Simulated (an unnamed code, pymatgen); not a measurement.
## Powder indexing, worked

The list is the powder pattern of one crystalline phase, taken with neutrons of λ = 1.1545 Å. It contains Nb, Ga and V. Its calculated density is 7.78 g/cm³.

The pattern is calculated, not measured: kinematic powder neutron diffraction, constant wavelength, bound coherent scattering lengths of natural elements, Lorentz factor 1/(sin² θ cos θ), nuclear scattering alone (pymatgen; no thermal factor). Listed are lines of intensity 0.1 or more between 1° and 50°.

```tsv
2θ (°)	I
7.977	16.5
15.993	4.6
17.688	6.7
19.430	53.0
23.933	7.4
24.088	1.7
25.116	3.8
26.392	6.0
29.917	100.0
30.044	22.9
32.308	21.6
35.078	3.8
35.816	35.8
36.753	3.4
37.069	3.3
39.448	3.3
40.215	2.8
40.703	0.8
41.066	25.8
41.354	3.0
43.538	4.9
43.629	2.3
44.697	11.1
47.426	20.1
48.428	1.8
48.998	41.1
49.332	0.6
```

**Task.** Index the lines, give the cell and say what the absences tell of the space group.

The lines index on tetragonal axes, where 1/d² = (h² + k²)/a² + l²/c². Least squares over the listed lines gives 1/a² = 0.070937 and 1/c² = 0.014519 Å⁻².

```
2θ (°)  1/d² obs  hkl  1/d² calc
 7.977   0.01452  001    0.01452
15.993   0.05808  002    0.05807
17.688   0.07094  100    0.07094
19.430   0.08546  101    0.08546
23.933   0.12901  102    0.12901
24.088   0.13067  003    0.13067
25.116   0.14187  110    0.14187
26.392   0.15639  111    0.15639
29.917   0.19995  112    0.19995
30.044   0.20161  103    0.20160
32.308   0.23230  004    0.23230
35.078   0.27254  113    0.27254
35.816   0.28375  200    0.28375
36.753   0.29827  201    0.29827
37.069   0.30324  104    0.30324
39.448   0.34182  202    0.34182
40.215   0.35468  210    0.35468
40.703   0.36298  005    0.36297
```

(The table shows the first 18 lines; the rest index alike.) Cell: a = 3.7546 Å, c = 8.2992 Å; volume 117.0 Å³.

In the true structure no condition holds for general hkl: the lattice is primitive. The space group sets no further condition on zones or rows. Absences alone leave P4, P-4, P4/m, P422, P4mm, P-42m, P-4m2 and P4/mmm; intensities must choose among them.

The cell's mass is ρV/1.6605 = 548 u, which 1 × Nb2V3Ga3 (547.81 u each) matches.

The pattern was computed from this structure, Nb2V3Ga3, P-4m2 (no. 115):

```csv
site,atom,x,y,z
2g,Nb,0,1/2,0.2510
1c,Ga,1/2,1/2,1/2
1a,Ga,0,0,0
1d,Ga,0,0,1/2
1b,V,1/2,1/2,0
2g,V,1/2,0,0.2511
```

The structure is made up (other elements in a known structure type) and was relaxed with DFT (PBEsol) in that symmetry; it need not be stable.

Measured cost of the runs behind these results (Nb2V3Ga3), all on 4 threads of AMD EPYC 9B45 (Zen 5), shared host:

| program | run | level | atoms | k-mesh | cutoff | wall time |
| --- | --- | --- | --- | --- | --- | --- |
| pymatgen | neutron powder pattern | – | – | – | – | 0.85 s |
| unnamed code | cell relaxation | PBEsol, spin-polarised | 8 | 7×7×3 | 420 eV | 21 s |

[Logs are printed without paths, hosts, clocks, repeated set-up lines and the standing remarks that a program may print on its own settings, such as how far it seeks lower states.]

[A formula made up here can match a known compound.]
